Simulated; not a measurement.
Records of electronic-structure calculations.

### Relaxing HfO2, the end x = 0 of the polar orthorhombic (Pca2_1) HfO2 with Si on Hf sites line (96 atoms)

The cell holds 96 atoms: 32 Hf and 64 O. Cell: a = 10.588 Å, b = 10.138 Å, c = 10.203 Å, α = 90.0°, β = 90.0°, γ = 90.0°. It derives from HfO2 (polar orthorhombic (Pca2_1) HfO2 with Si on Hf sites), repeated 2×2×2. polar orthorhombic (Pca2_1) HfO2 with Si on Hf sites: 96 atoms, 0 of 32 Hf sites given to Si at random, cell and internal coordinates interpolated linearly between the end members (Vegard's rule), displaced by a Gaussian of 0.02 Å. Lattice constants are starting values near those of PBE; then relaxed.

```
method                                           : Kohn-Sham DFT, PBE, PAW (set soft_2), plane waves (and 3 further levels or steps)
program                                          : unnamed code
settings of one run                              : cutoff 420 eV, 2×2×2 k-mesh, Fermi-Dirac occupations, smearing width 0.025 eV, threads 11, repeats 1×1×1, PAW set soft 2
cost                                             : 8 runs, 93 s in all on 1 × NVIDIA H100 80GB HBM3 with 11 threads of AMD EPYC 7R13 (Zen 3), shared host (the runs of this entry)
notes                                            : The program’s warnings: near symmetry operation missed by atoms. The highest filled and lowest empty levels differ by 4.41 eV (on the run’s k-points); a semilocal functional tends to put such gaps too low. The host structure and its lattice constant were typed by rule, without a check against the phase diagram. Spin–orbit coupling is left out, which matters for the levels of the heavy elements.
energy change in the relaxation                  : -13.4 meV/atom
r.m.s. displacement                              : 0.047 Å
largest displacement                             : 0.086 Å
free energy per atom                             : -5620.5332 eV/atom
density                                          : 10.21 g/cm³
pressure                                         : 0.003452 GPa
r.m.s. force component                           : 0.00076 eV/Å
spacing of highest filled and lowest empty level : 4.408 eV
wall time of the 8 DFT runs                      : 93 s
```

Relaxation lowers the energy by 13.4 meV/atom and moves atoms by 0.047 Å r.m.s.; the r.m.s. force component goes from 0.46 to 7.6e-4 eV/Å. Displacements are taken in the final cell, so they leave out its strain. By the final cutoffs no bond was broken or made. The cell grew by 1.3 % in volume.

[Logs are printed without paths, hosts, clocks, repeated set-up lines and the standing remarks that a program may print on its own settings, such as how far it seeks lower states.]

[Hosts, paths, dates, database ids (printed as entryN), source tags and the programs' standing remarks are cut or masked in the printed files.]
